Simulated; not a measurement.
# Dielectric response of MgSe (001) films, part 4 of 4

How well do thin rocksalt MgSe (001) films screen a perpendicular field?

Plane-wave DFT, PBEsol, built-in PAW.

So far. Step 19 (Response with the atoms held, 16 atoms, units 8): The induced dipole is that of a conductor 19.12 Å thick. Step 20 (Field on, atoms free, 16 atoms, units 8, field 0.05 V/Å): The dipole is 0.0870 e·Å, and the gap on the mesh 1.774 eV.

## 21. Relaxing in the field, 16 atoms, units 8, field -0.05 V/Å

The opposite sign, again from the field-free geometry; the difference of the two cancels what relaxes without a field.

Input file input.yaml:

```yaml
crystal:
  lattice:
    - [3.86080303, 0.0, 0.0]
    - [0.0, 3.86080303, 0.0]
    - [0.0, 0.0, 37.11]
  atoms:
    - { symbol: Mg, position: [0.5, 0.5, 0.2474066832] }
    - { symbol: Se, position: [0.0, 0.0, 0.2405381872] }
    - { symbol: Mg, position: [0.0, 0.0, 0.3142365604] }
    - { symbol: Se, position: [0.5, 0.5, 0.3177351341] }
    - { symbol: Mg, position: [0.5, 0.5, 0.3909193664] }
    - { symbol: Se, position: [0.0, 0.0, 0.3893958032] }
    - { symbol: Mg, position: [0.0, 0.0, 0.4627605809] }
    - { symbol: Se, position: [0.5, 0.5, 0.4636532641] }
    - { symbol: Mg, position: [0.5, 0.5, 0.537239417] }
    - { symbol: Se, position: [0.0, 0.0, 0.5363467434] }
    - { symbol: Mg, position: [0.0, 0.0, 0.609080631] }
    - { symbol: Se, position: [0.5, 0.5, 0.6106041995] }
    - { symbol: Mg, position: [0.5, 0.5, 0.6857634374] }
    - { symbol: Se, position: [0.0, 0.0, 0.6822648658] }
    - { symbol: Mg, position: [0.0, 0.0, 0.7525933142] }
    - { symbol: Se, position: [0.5, 0.5, 0.7594618123] }
kpoints:
  mp_grid: { grid: [8, 8, 1] }
hamiltonian:
  xc: pbesol
scf:
  occupations: { method: fixed }
  convergence: { dr2_threshold: 1.0e-10 }
efield:
  axis: 3
  dipole_correction: true
  ramp_position: 0.97
  ramp_width: 0.06
  amplitude: -0.05
relax:
  f_tol: 0.0006
  max_steps: 70
output:
  write_potential: true
  write_density: true
  volumetric_format: npy
```

Run with:

```bash
$ dft run input.yaml --threads 4 --pin off --max-ram 12288MiB --backend cpu --events-out ev --progress --plain --runs-dir out
```

Numbers of over 12 decimals in the logs are rounded to 6 here.

Output:

```text
[...]
Crystal: 16 atoms, lattice volume = 553.154 Å³
Basis set: ecut = 420 eV, 10901 PW (Γ), exchange–correlation on 54×54×500 points (8 copies of the dense FFT grid, shifted against one another)
Bands: 125, of which v1, the nominal top of the filled ones, is band 104 counted from 1 (103 counted from 0)
Symmetry: 8 space group operations
k-points: 15 of 64
[...]
- { symbol: Mg, position: [0.500000, 0.500000, 0.537198] }
    - { symbol: Se, position: [0, 0.0, 0.536381] }
    - { symbol: Mg, position: [0, 0.0, 0.609038] }
    - { symbol: Se, position: [0.500000, 0.500000, 0.610644] }
    - { symbol: Mg, position: [0.500000, 0.500000, 0.685719] }
    - { symbol: Se, position: [0, 0.0, 0.682285] }
    - { symbol: Mg, position: [0, 0.0, 0.752550] }
    - { symbol: Se, position: [0.500000, 0.500000, 0.759523] }
[key lines of the parts left out:]
SCF converged after 8 iterations
Free energy (F): -58709.516888 eV
Fermi energy:    2.318783 eV
Dipole field:    D = -0.028446 V/Å  (p = -0.086958 e·Å, saw-weighted, corrected)
```

Run time: 2.9 min. Hardware: 4 threads of Arm Neoverse N1, shared host; peak memory 1.8 GiB; 11 min of CPU time.

The relaxation took 3 steps and lowered the energy by 2.1e-4 eV; the largest force on the free atoms ends at 5.2e-4 eV/Å.

The dipole is -0.0870 e·Å, and the gap on the mesh 1.774 eV.

## 22. Response with the atoms relaxed, 16 atoms, units 8

This step: plane-wave DFT, PBEsol, built-in PAW; response to a field along the normal, atoms relaxed.

Local field over the applied field, running mean. From the potentials at -0.05 and 0.05 V/Å; running mean over 2.73 Å, taken twice. Local field over applied field against z:

z (Å), local field over applied field and a bar:
```
        5      0.970 ##############################
        6      0.859 ###########################
        7      0.650 ####################
        8      0.380 ############
        9      0.161 #####
       10      0.043 #
       11      0.016 
       12      0.048 #
       13      0.069 ##
       14      0.079 ##
       15      0.056 #
       16      0.051 #
       17      0.051 #
       18      0.062 ##
       19      0.062 ##
       20      0.053 #
       21      0.051 #
       22      0.055 #
       23      0.078 ##
       24      0.069 ##
       25      0.054 #
       26      0.013 
       27      0.039 #
       28      0.138 ####
       29      0.357 ###########
       30      0.620 ###################
       31      0.845 ##########################
       32      0.962 ##############################
```

The induced dipole is that of a conductor 21.11 Å thick.

## 23. Electronic ε from the series

This step: plane-wave DFT, PBEsol, built-in PAW; permittivity from the thickness series, atoms held.

Each added layer adds t(1 − 1/ε) to the dipole term, so the slope against thickness gives ε without a choice of where the film ends.

Numbers from this step:

| Item | Value |
| --- | --- |
| slope | 0.8463 |
| intercept of the fit | 2.813 Å |
| ε of the interior | 6.504 |

Table of equivalent conductor thickness by distance between the outer atoms:

```tsv
distance between the outer atoms (Å)	equivalent conductor thickness (Å)
5.59	7.55
11.08	12.2
19.26	19.1
```

By hand, from the thinnest and the thickest film: slope = (19.116 − 7.555) / (19.257 − 5.592) = 0.846, so ε = 1/(1 − 0.846) = 6.49.

## 24. Static ε from the series

This step: plane-wave DFT, PBEsol, built-in PAW; permittivity from the thickness series, atoms relaxed.

The same fit for the relaxed films. The nearer its slope lies to 1, the more ε hangs on small errors.

Numbers from this step:

```
slope                : 0.9296
intercept of the fit : 3.196 Å
ε of the interior    : 14.21
```

Equivalent conductor thickness against distance between the outer atoms:

```tsv
distance between the outer atoms (Å)	equivalent conductor thickness (Å)
5.59	8.42
11.08	13.5
19.26	21.1
```

By hand, from the thinnest and the thickest film: slope = (21.113 − 8.417) / (19.257 − 5.592) = 0.929, so ε = 1/(1 − 0.929) = 14.1. One nm of such a film has the capacitance of 3.9/14.1 = 0.28 nm of SiO₂ (its equivalent oxide thickness).

## 25. Varying the input: scf.lower_state_search = "light"

This step: plane-wave DFT, PBEsol, built-in PAW.

System of this step: MgSe (001), 3 units. The cell holds 6 atoms: 3 Mg and 3 Se. Cell: a = 3.861 Å, b = 3.861 Å, c = 23.460 Å, α = 90.0°, β = 90.0°, γ = 90.0°. It derives from MgSe (rocksalt MgSe). Vacuum lies along c.

A run with a changed input: it repeats the earlier run at 0.1 V/Å, 3 units with scf.lower_state_search to light.

Input file input.yaml:

```yaml
crystal:
  lattice:
    - [3.86080303, 0.0, 0.0]
    - [0.0, 3.86080303, 0.0]
    - [0.0, 0.0, 23.46]
  atoms:
    - { symbol: Mg, position: [0.5, 0.5, 0.3889375722] }
    - { symbol: Se, position: [0.0, 0.0, 0.3808192058] }
    - { symbol: Mg, position: [0.0, 0.0, 0.4999999917] }
    - { symbol: Se, position: [0.5, 0.5, 0.4999999949] }
    - { symbol: Mg, position: [0.5, 0.5, 0.6110624469] }
    - { symbol: Se, position: [0.0, 0.0, 0.6191807885] }
kpoints:
  mp_grid: { grid: [8, 8, 1] }
hamiltonian:
  xc: pbesol
scf:
  occupations: { method: fixed }
  convergence: { dr2_threshold: 1.0e-10 }
  lower_state_search: light
efield:
  axis: 3
  dipole_correction: true
  ramp_position: 0.9568
  ramp_width: 0.0865
  amplitude: 0.1
output:
  write_potential: true
  write_density: true
  volumetric_format: npy
```

Output:

```text
[...]
Crystal: 6 atoms, lattice volume = 349.690 Å³
Basis set: ecut = 420 eV, 6895 PW (Γ)
Bands: 47, of which v1, the nominal top of the filled ones, is band 39 counted from 1 (38 counted from 0)
Symmetry: 8 space group operations
k-points: 15 of 64
[...]
SCF iter   1: F=—  HF=-22016.822631 eV  |F-HF|=—  |Δ(HF+E_count)|=         —  Δρ=2.23e-2  dr2=3.71e0  ethr=3.10e-3  p=0.068 e·Å  D=3.51e-2 V/Å  ΔV_dip=-0.82 eV  dr2_dipole=4.85e-4  V_vac-E_F(+/−)=7.96/6.70 eV  ⟨swp⟩=5.5  Hψ=2286  notcnv=0  defer=75
[...]
SCF iter  12: F=-22015.555343 eV  HF=-22015.555343 eV  |F-HF|=2.55e-11  |Δ(HF+E_count)|=  1.20e-10  Δρ=9.82e-8  dr2=3.20e-11  ethr=1.00e-12  p=0.062 e·Å  D=3.22e-2 V/Å  ΔV_dip=-0.76 eV  dr2_dipole=7.59e-15  V_vac-E_F(+/−)=6.02/4.69 eV  ⟨swp⟩=17.8  Hψ=3113  notcnv=0
[...]
SCF 1 converged in 12 iterations: F = -22015.555343 eV  dr2 = 3.20e-11
[...]
SCF converged after 12 iterations
[...]
Free energy (F): -22015.555343 eV
[...]
Internal energy: -22015.555343 eV  (E = F + TS)
E sigma→0 (E₀):  -22015.555343 eV
Fermi energy:    -0.894633 eV
Dipole field:    D = 0.032204 V/Å  (p = 0.062235 e·Å, saw-weighted, corrected)
Work function:   not extracted (applied field tilts the vacuum); planar V_es + V_field profile in the machine report
[...]
--- Band table (eV; the first three rows and the last of 15) ---
  k-point 0: bands = [... 35 lower, -1.4421, -1.4421, -0.9377, -0.9377, 1.2972, 2.0765, 2.3851, 3.4893, ... 4 higher]
  k-point 1: bands = [... 35 lower, -1.5837, -1.3832, -1.1382, -0.9194, 1.9512, 2.4915, 2.5970, 4.0115, ... 4 higher]
  k-point 2: bands = [... 35 lower, -1.6836, -1.2317, -1.2295, -0.8946, 2.7145, 2.7934, 3.2649, 4.2426, ... 4 higher]
  k-point 14: bands = [... 35 lower, -2.9193, -2.9193, -2.1357, -1.5512, 0.9487, 1.9032, 2.5200, 3.8791, ... 4 higher]
```

Wall time 15 s (4 threads); peak memory 0.77 GiB.

Numbers from this step:

* gap on the k-mesh: 1.843 eV
* dipole along the normal: 0.06224 e·Å

```tsv
quantity	this run	earlier run	difference
dipole along the normal (e·Å)	0.06224	0.06224	0
gap on the k-mesh (eV)	1.843	1.843	0
```

Nothing in the table moves by 0.01 in its unit (for the dipole 0.5 % and 5e-5 e·Å).

## 26. Varying the input: crystal.symmetry = {"detect": false}

Another changed input: it repeats the earlier run at 0.1 V/Å, 3 units with crystal.symmetry to detect: false.

input.yaml: that of step 25 with these lines changed.

```diff
@@ -12,2 +12,3 @@
     - { symbol: Se, position: [0.0, 0.0, 0.6191807885] }
+  symmetry: { detect: false }
 kpoints:
@@ -19,3 +20,2 @@
   convergence: { dr2_threshold: 1.0e-10 }
-  lower_state_search: light
 efield:
```

Output:

```text
[...]
Crystal: 6 atoms, lattice volume = 349.690 Å³
Basis set: ecut = 420 eV, 6895 PW (Γ)
Bands: 47, of which v1, the nominal top of the filled ones, is band 39 counted from 1 (38 counted from 0)
Symmetry: 1 space group operations
k-points: 34 of 64 (time reversal used)
[...]
SCF iter   1: F=—  HF=-22016.822515 eV  |F-HF|=—  |Δ(HF+E_count)|=         —  Δρ=2.23e-2  dr2=3.71e0  ethr=3.10e-3  p=0.068 e·Å  D=3.51e-2 V/Å  ΔV_dip=-0.82 eV  dr2_dipole=4.86e-4  V_vac-E_F(+/−)=7.96/6.70 eV  ⟨swp⟩=5.6  Hψ=5235  notcnv=0  defer=168
[...]
SCF iter  12: F=-22015.555343 eV  HF=-22015.555343 eV  |F-HF|=2.91e-11  |Δ(HF+E_count)|=  1.35e-10  Δρ=9.77e-8  dr2=3.14e-11  ethr=1.00e-12  p=0.062 e·Å  D=3.22e-2 V/Å  ΔV_dip=-0.76 eV  dr2_dipole=2.23e-14  V_vac-E_F(+/−)=6.02/4.69 eV  ⟨swp⟩=17.9  Hψ=7090  notcnv=0
[...]
SCF 1 converged in 12 iterations: F = -22015.555343 eV  dr2 = 3.14e-11
[...]
SCF converged after 12 iterations
[...]
Free energy (F): -22015.555343 eV
[...]
Internal energy: -22015.555343 eV  (E = F + TS)
E sigma→0 (E₀):  -22015.555343 eV
Fermi energy:    -0.894633 eV
Dipole field:    D = 0.032204 V/Å  (p = 0.062235 e·Å, saw-weighted, corrected)
Work function:   not extracted (applied field tilts the vacuum); planar V_es + V_field profile in the machine report
[...]
--- Band table (eV; the first three rows and the last of 34) ---
  k-point 0: bands = [... 35 lower, -1.4421, -1.4421, -0.9377, -0.9377, 1.2972, 2.0765, 2.3851, 3.4893, ... 4 higher]
  k-point 1: bands = [... 35 lower, -1.5837, -1.3832, -1.1382, -0.9194, 1.9512, 2.4915, 2.5970, 4.0115, ... 4 higher]
  k-point 2: bands = [... 35 lower, -1.6836, -1.2317, -1.2295, -0.8946, 2.7145, 2.7934, 3.2649, 4.2426, ... 4 higher]
  k-point 33: bands = [... 35 lower, -2.9193, -2.9193, -2.1357, -1.5512, 0.9487, 1.9032, 2.5200, 3.8791, ... 4 higher]
```

It took 33 s on 4 threads; peak memory 0.96 GiB.

```tsv
quantity	this run	earlier run	difference
dipole along the normal (e·Å)	0.06224	0.06224	1.0e-7
gap on the k-mesh (eV)	1.843	1.843	-5.2e-8
```

Nothing in the table moves by 0.01 in its unit (for the dipole 0.5 % and 5e-5 e·Å).

## 27. What came out

```yaml
electronic_eps_from_the_thickness_series: 6.50
static_eps_from_the_thickness_series: 14.2
local_electronic_eps_middle_of_8_units: 6.69
```

What this shows: The films give an electronic ε of 6.50 and a static ε of 14.2. The slope of the series and the field inside the thickest film give 6.50 and 6.69, in agreement. Ions raise ε from 6.50 to 14.2. The in-plane lattice constants are held at typed bulk values. Semilocal functionals tend to overestimate the electronic ε a little.

[Logs are printed without paths, hosts, clocks, repeated set-up lines and the standing remarks that a program may print on its own settings, such as how far it seeks lower states.]

[Hosts, paths, dates, database ids (printed as entryN), source tags and the programs' standing remarks are cut or masked in the printed files.]

[Maps of the electrostatic potential energy from the program leave out the sawtooth potential of an applied field or a dipole correction, so their vacuum need not be flat; planar profiles and work functions include it.]
